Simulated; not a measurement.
# Simulated STM of Pb(111)-(√3×√3)R30°-Cu surface alloy, part 4 of 4

What would an STM show on Pb(111)-(√3×√3)R30°-Cu surface alloy at several biases?

Plane-wave DFT, PBE, built-in PAW (the session's first sound run).

So far, work function, upper face (eV): step 2 (relaxation, PBE) 3.84; step 3 (images and spectra, PBE) 3.82; step 4 (another functional: hamiltonian.xc = "rpbe") 3.67; step 5 (another functional: hamiltonian.xc = "r2scan") 3.88.

## (7) The same run with other settings: efield.amplitude = 0.02

Level of this step: plane-wave DFT, PBE, built-in PAW; Tersoff-Hamann images.

Another changed input: it repeats the earlier run that gave the images with efield.amplitude to 0.02; its output block differs too.

Contents of input.yaml:

```yaml
crystal:
  lattice:
    - [6.0624871134, 0.0, 0.0]
    - [3.0312435567, 5.2502678503, 0.0]
    - [0.0, 0.0, 25.8736514975]
  atoms:
    - { symbol: Pb, position: [0.0, 0.0, 0.3285195366] }
    - { symbol: Pb, position: [0.3333333333, 0.3333333333, 0.3285195366] }
    - { symbol: Pb, position: [0.6666666667, 0.6666666667, 0.3285195366] }
    - { symbol: Pb, position: [1.7e-09, 0.6666666667, 0.4389749098] }
    - { symbol: Pb, position: [0.3333333317, 1.7e-09, 0.4389749098] }
    - { symbol: Pb, position: [0.6666666667, 0.3333333317, 0.4389749098] }
    - { symbol: Pb, position: [0.0052865687, 0.3280467646, 0.5596980373] }
    - { symbol: Pb, position: [0.3280467646, 0.6666666667, 0.5596980373] }
    - { symbol: Pb, position: [0.6666666667, 0.0052865687, 0.5596980373] }
    - { symbol: Pb, position: [0.0, 0.0, 0.6656406511] }
    - { symbol: Pb, position: [0.3333333333, 0.3333333333, 0.6656406511] }
    - { symbol: Cu, position: [0.6666666667, 0.6666666667, 0.6344368174] }
kpoints:
  mp_grid: { grid: [12, 12, 1] }
hamiltonian:
  xc: pbe
scf:
  occupations: { method: fermi_dirac, width: 0.05 }
  convergence: { dr2_threshold: 1.0e-09 }
  n_extra_bands: 25
efield:
  axis: 3
  dipole_correction: true
  ramp_position: 0.97
  ramp_width: 0.06
  amplitude: 0.02
output:
  band_densities: [{ e_range: [-1.0, 0] }, { e_range: [0, 1.0] }]
  write_potential: true
  write_density: true
  volumetric_format: npy
```

Run with:

```sh
dft run input.yaml --threads 8 --pin off --max-ram 12288MiB --backend cpu --events-out ev --progress --plain --runs-dir out
```

Numbers of over 12 decimals in the logs are rounded to 6 here.

What it wrote:

```text
[...]
Crystal: 12 atoms, lattice volume = 823.550 Å³
Basis set: ecut = 420 eV, 16089 PW (Γ)
Bands: 112, of which v1, the nominal top of the filled ones, is band 87 counted from 1 (86 counted from 0)
Symmetry: 6 space group operations
[...]
k-points: 19 of 144 (time reversal used)
[...]
SCF iter   1: F=—  HF=-137594.528662 eV  |F-HF|=—  |Δ(HF+E_count)|=         —  Δρ=3.16e-2  dr2=9.10e0  ethr=3.10e-3  p=0.041 e·Å  D=9.02e-3 V/Å  ΔV_dip=-0.23 eV  dr2_dipole=1.96e-1  V_vac-E_F(+/−)=4.88/4.64 eV  ⟨swp⟩=7.2  Hψ=8949  notcnv=0  defer=143
[...]
SCF iter  12: F=-137593.612093 eV  HF=-137593.612093 eV  |F-HF|=2.91e-11  |Δ(HF+E_count)|=  7.28e-10  Δρ=2.87e-7  dr2=6.01e-10  ethr=1.00e-12  p=0.028 e·Å  D=6.09e-3 V/Å  ΔV_dip=-0.16 eV  dr2_dipole=4.65e-12  V_vac-E_F(+/−)=3.94/3.62 eV  ⟨swp⟩=13.5  Hψ=11940  notcnv=0
SCF 1 converged in 12 iterations: F = -137593.612093 eV  dr2 = 6.01e-10
[...]
SCF converged after 12 iterations
Free energy (F): -137593.612093 eV
[...]
Internal energy: -137593.559649 eV  (E = F + TS)
E sigma→0 (E₀):  -137593.585871 eV
Entropy (-TS):   -0.052444 eV (-4.370 meV/atom)
Fermi energy:    2.497940 eV
Dipole field:    D = 0.006093 V/Å  (p = 0.027729 e·Å, saw-weighted, corrected)
Work function:   not extracted (applied field tilts the vacuum); planar V_es + V_field profile in the machine report
[...]
--- Band table (eV; the first three rows and the last of 19) ---
  k-point 0: bands = [... 83 lower, 1.2471, 1.2693, 1.2693, 1.4079, 1.6426, 1.6426, 2.3096, 2.3096, ... 21 higher]
  k-point 1: bands = [... 83 lower, 1.1294, 1.1531, 1.4286, 1.4699, 1.9128, 1.9921, 2.4153, 2.5113, ... 21 higher]
  k-point 2: bands = [... 83 lower, 1.2681, 1.4284, 1.5212, 2.0281, 2.2407, 2.3655, 2.8025, 2.9731, ... 21 higher]
  k-point 18: bands = [... 83 lower, 1.4601, 1.7724, 2.1542, 2.1542, 2.4324, 3.0140, 3.0140, 3.8537, ... 21 higher]
--- Band densities, each state counted as filled ---
  window                                       electrons  max residual (eV)  cut levels
  e_range: [-1, 0]                              5.916667             2.8e-6           0
  e_range: [0, 1]                               6.763889             4.9e-4           0
```

The job ended after 70 s (8 threads of Arm Neoverse N1, shared host; peak memory 4.4 GiB; 9.2 min of CPU time).

This step gave:

* energy at zero smearing: -137593.5859 eV
* dipole along the normal: 0.02773 e·Å
* decay constant at -1 V: 1.133 Å⁻¹
* decay constant at +1 V: 0.9813 Å⁻¹

Tip height over the top atom over a1 and a2. Constant current at the density 1.031e-03 e/Å^3, sample bias -1 V.

Values in Å, 12 rows by 16 columns, each cell a mean:
```
2.79 2.78 2.71 2.61 2.48 2.35 2.26 2.21 2.19 2.20 2.23 2.33 2.46 2.60 2.71 2.77
2.72 2.73 2.70 2.62 2.49 2.32 2.18 2.06 2.01 1.99 2.02 2.11 2.26 2.42 2.58 2.67
2.58 2.63 2.63 2.58 2.47 2.32 2.16 2.00 1.92 1.88 1.89 1.93 2.04 2.20 2.38 2.51
2.44 2.53 2.56 2.54 2.47 2.34 2.19 2.01 1.91 1.85 1.84 1.86 1.91 2.03 2.20 2.34
2.37 2.48 2.55 2.57 2.53 2.44 2.30 2.13 1.99 1.89 1.85 1.85 1.87 1.95 2.09 2.25
2.35 2.49 2.60 2.65 2.65 2.59 2.49 2.33 2.18 2.02 1.94 1.90 1.90 1.95 2.07 2.22
2.35 2.49 2.63 2.71 2.74 2.73 2.66 2.54 2.40 2.23 2.12 2.05 2.02 2.04 2.11 2.22
2.36 2.48 2.61 2.71 2.78 2.79 2.76 2.68 2.58 2.44 2.33 2.27 2.24 2.23 2.25 2.29
2.45 2.48 2.57 2.66 2.74 2.78 2.78 2.73 2.66 2.56 2.49 2.45 2.45 2.46 2.45 2.45
2.60 2.56 2.55 2.58 2.64 2.69 2.71 2.69 2.65 2.59 2.55 2.55 2.59 2.62 2.63 2.62
2.73 2.68 2.61 2.55 2.53 2.54 2.56 2.57 2.55 2.52 2.52 2.55 2.63 2.69 2.74 2.75
2.79 2.76 2.68 2.58 2.48 2.41 2.38 2.37 2.37 2.36 2.38 2.46 2.57 2.68 2.76 2.79
```
Columns: a1 from 0 to 0.978; rows upwards: a2 from 0 to 0.978.

Tip height over the top atom over a1 and a2. Constant current at the density 1.244e-03 e/Å^3, sample bias +1 V.

Ten even steps from '_' (2.21 Å) to '@' (2.75 Å):
```
@@@@@@%%##**++==------::::::::::--==++##%%@@@@
@@@@@@%%##**++==--::::..........::--==**##%%@@
%%@@@@%%##**++==--::....________..::--++**##%%
%%%%%%%%##**++--::....____________..::--++**##
**######**++==--::..________________..::==++**
++********++==--::..__________________..--==++
==++****++++==--::..__________________..::--==
==++++**++++==--::..____________________..::--
--==++****++++==--::..__________________..::--
--==++********++==--::..__________________..--
--==****######**++==--::..________________..::
--==**##%%%%%%%%##**++--::....____________..::
::==++##%%%%@@@@%%##**++==--::....________..::
::==++##%%@@@@@@@@%%##**++==--::::..........::
::--++**%%@@@@@@@@@@%%##**++==------::::::::::
----==**##%%@@@@@@@@@@%%##**++========--------
======++**##%%@@@@@@@@%%##**++++++++++++++====
++++++++**##%%%%@@@@%%%%##****++++**********++
##****++****####%%%%%%####****++****##########
%%####**********######****++++++****##%%%%%%%%
@@%%%%##**++++++++****++++++==++++**##%%@@@@@@
@@@@%%##****++++==========----====++##%%@@@@@@
@@@@@@%%##**++====--------::::::--++**##%%@@@@
```
Columns: a1 from 0 to 0.978; rows upwards: a2 from 0 to 0.978.

| quantity | this run | earlier run | difference |
| --- | --- | --- | --- |
| dipole along the normal (e·Å) | 0.02773 | -0.01476 | 0.042 |
| decay constant at -1 V (Å⁻¹) | 1.133 | 1.126 | 0.0076 |
| corrugation at -1 V, setpoint from 2.5 Å (Å) | 0.9690 | 0.9710 | -0.0020 |
| decay constant at +1 V (Å⁻¹) | 0.9813 | 0.9720 | 0.0094 |
| corrugation at +1 V, setpoint from 2.5 Å (Å) | 0.5419 | 0.5430 | -0.0010 |

The applied field differs between the two, so the dipoles differ in any case.

## (8) Summary of results

```yaml
work_function: 3.82 eV
filled_states_sample_bias_minus_0p3_v_setpoint_the_mean_density_at_2p5_a: corrugation 0.19 Å, highest over Pb
filled_states_sample_bias_minus_0p3_v_setpoint_the_mean_density_at_4_a: corrugation 0.019 Å, highest 2.0 Å off the nearest upper atom (Pb)
filled_states_sample_bias_minus_1_v_setpoint_the_mean_density_at_2p5_a: corrugation 0.97 Å, highest over Pb
filled_states_sample_bias_minus_1_v_setpoint_the_mean_density_at_4_a: corrugation 0.52 Å, highest over Pb
filled_states_sample_bias_minus_2_v_setpoint_the_mean_density_at_2p5_a: corrugation 0.92 Å, highest over Pb
filled_states_sample_bias_minus_2_v_setpoint_the_mean_density_at_4_a: corrugation 0.53 Å, highest over Pb
empty_states_sample_bias_plus_0p3_v_setpoint_the_mean_density_at_2p5_a: corrugation 0.69 Å, highest over Pb
empty_states_sample_bias_plus_0p3_v_setpoint_the_mean_density_at_4_a: corrugation 0.41 Å, highest over Pb
empty_states_sample_bias_plus_1_v_setpoint_the_mean_density_at_2p5_a: corrugation 0.54 Å, highest over Pb
empty_states_sample_bias_plus_1_v_setpoint_the_mean_density_at_4_a: corrugation 0.29 Å, highest over Pb
empty_states_sample_bias_plus_2_v_setpoint_the_mean_density_at_2p5_a: corrugation 0.80 Å, highest over Pb
empty_states_sample_bias_plus_2_v_setpoint_the_mean_density_at_4_a: corrugation 0.50 Å, highest over Pb
```

**Reading.** The bright spots lie over Pb or, by bias and height, over a site between the upper atoms in the filled states and over Pb in the empty states, with corrugations from 0.019 to 0.97 Å. Between 3 and 5 Å the density falls as exp(−2κz) with κ from 0.86 to 1.15 Å⁻¹, so the current drops by a factor of 5.6 to 9.9 per ångström. The Tersoff-Hamann model takes an s-wave tip and leaves out forces between tip and sample. Images nearer than 3 Å are at the edge of what it can describe. The in-plane cell was held at the value typed in, not relaxed. Spin-orbit coupling is left out, which matters for the bands of elements this heavy.

[Logs are printed without paths, hosts, clocks, repeated set-up lines and the standing remarks that a program may print on its own settings, such as how far it seeks lower states.]

[Hosts, paths, dates, database ids (printed as entryN), source tags and the programs' standing remarks are cut or masked in the printed files.]
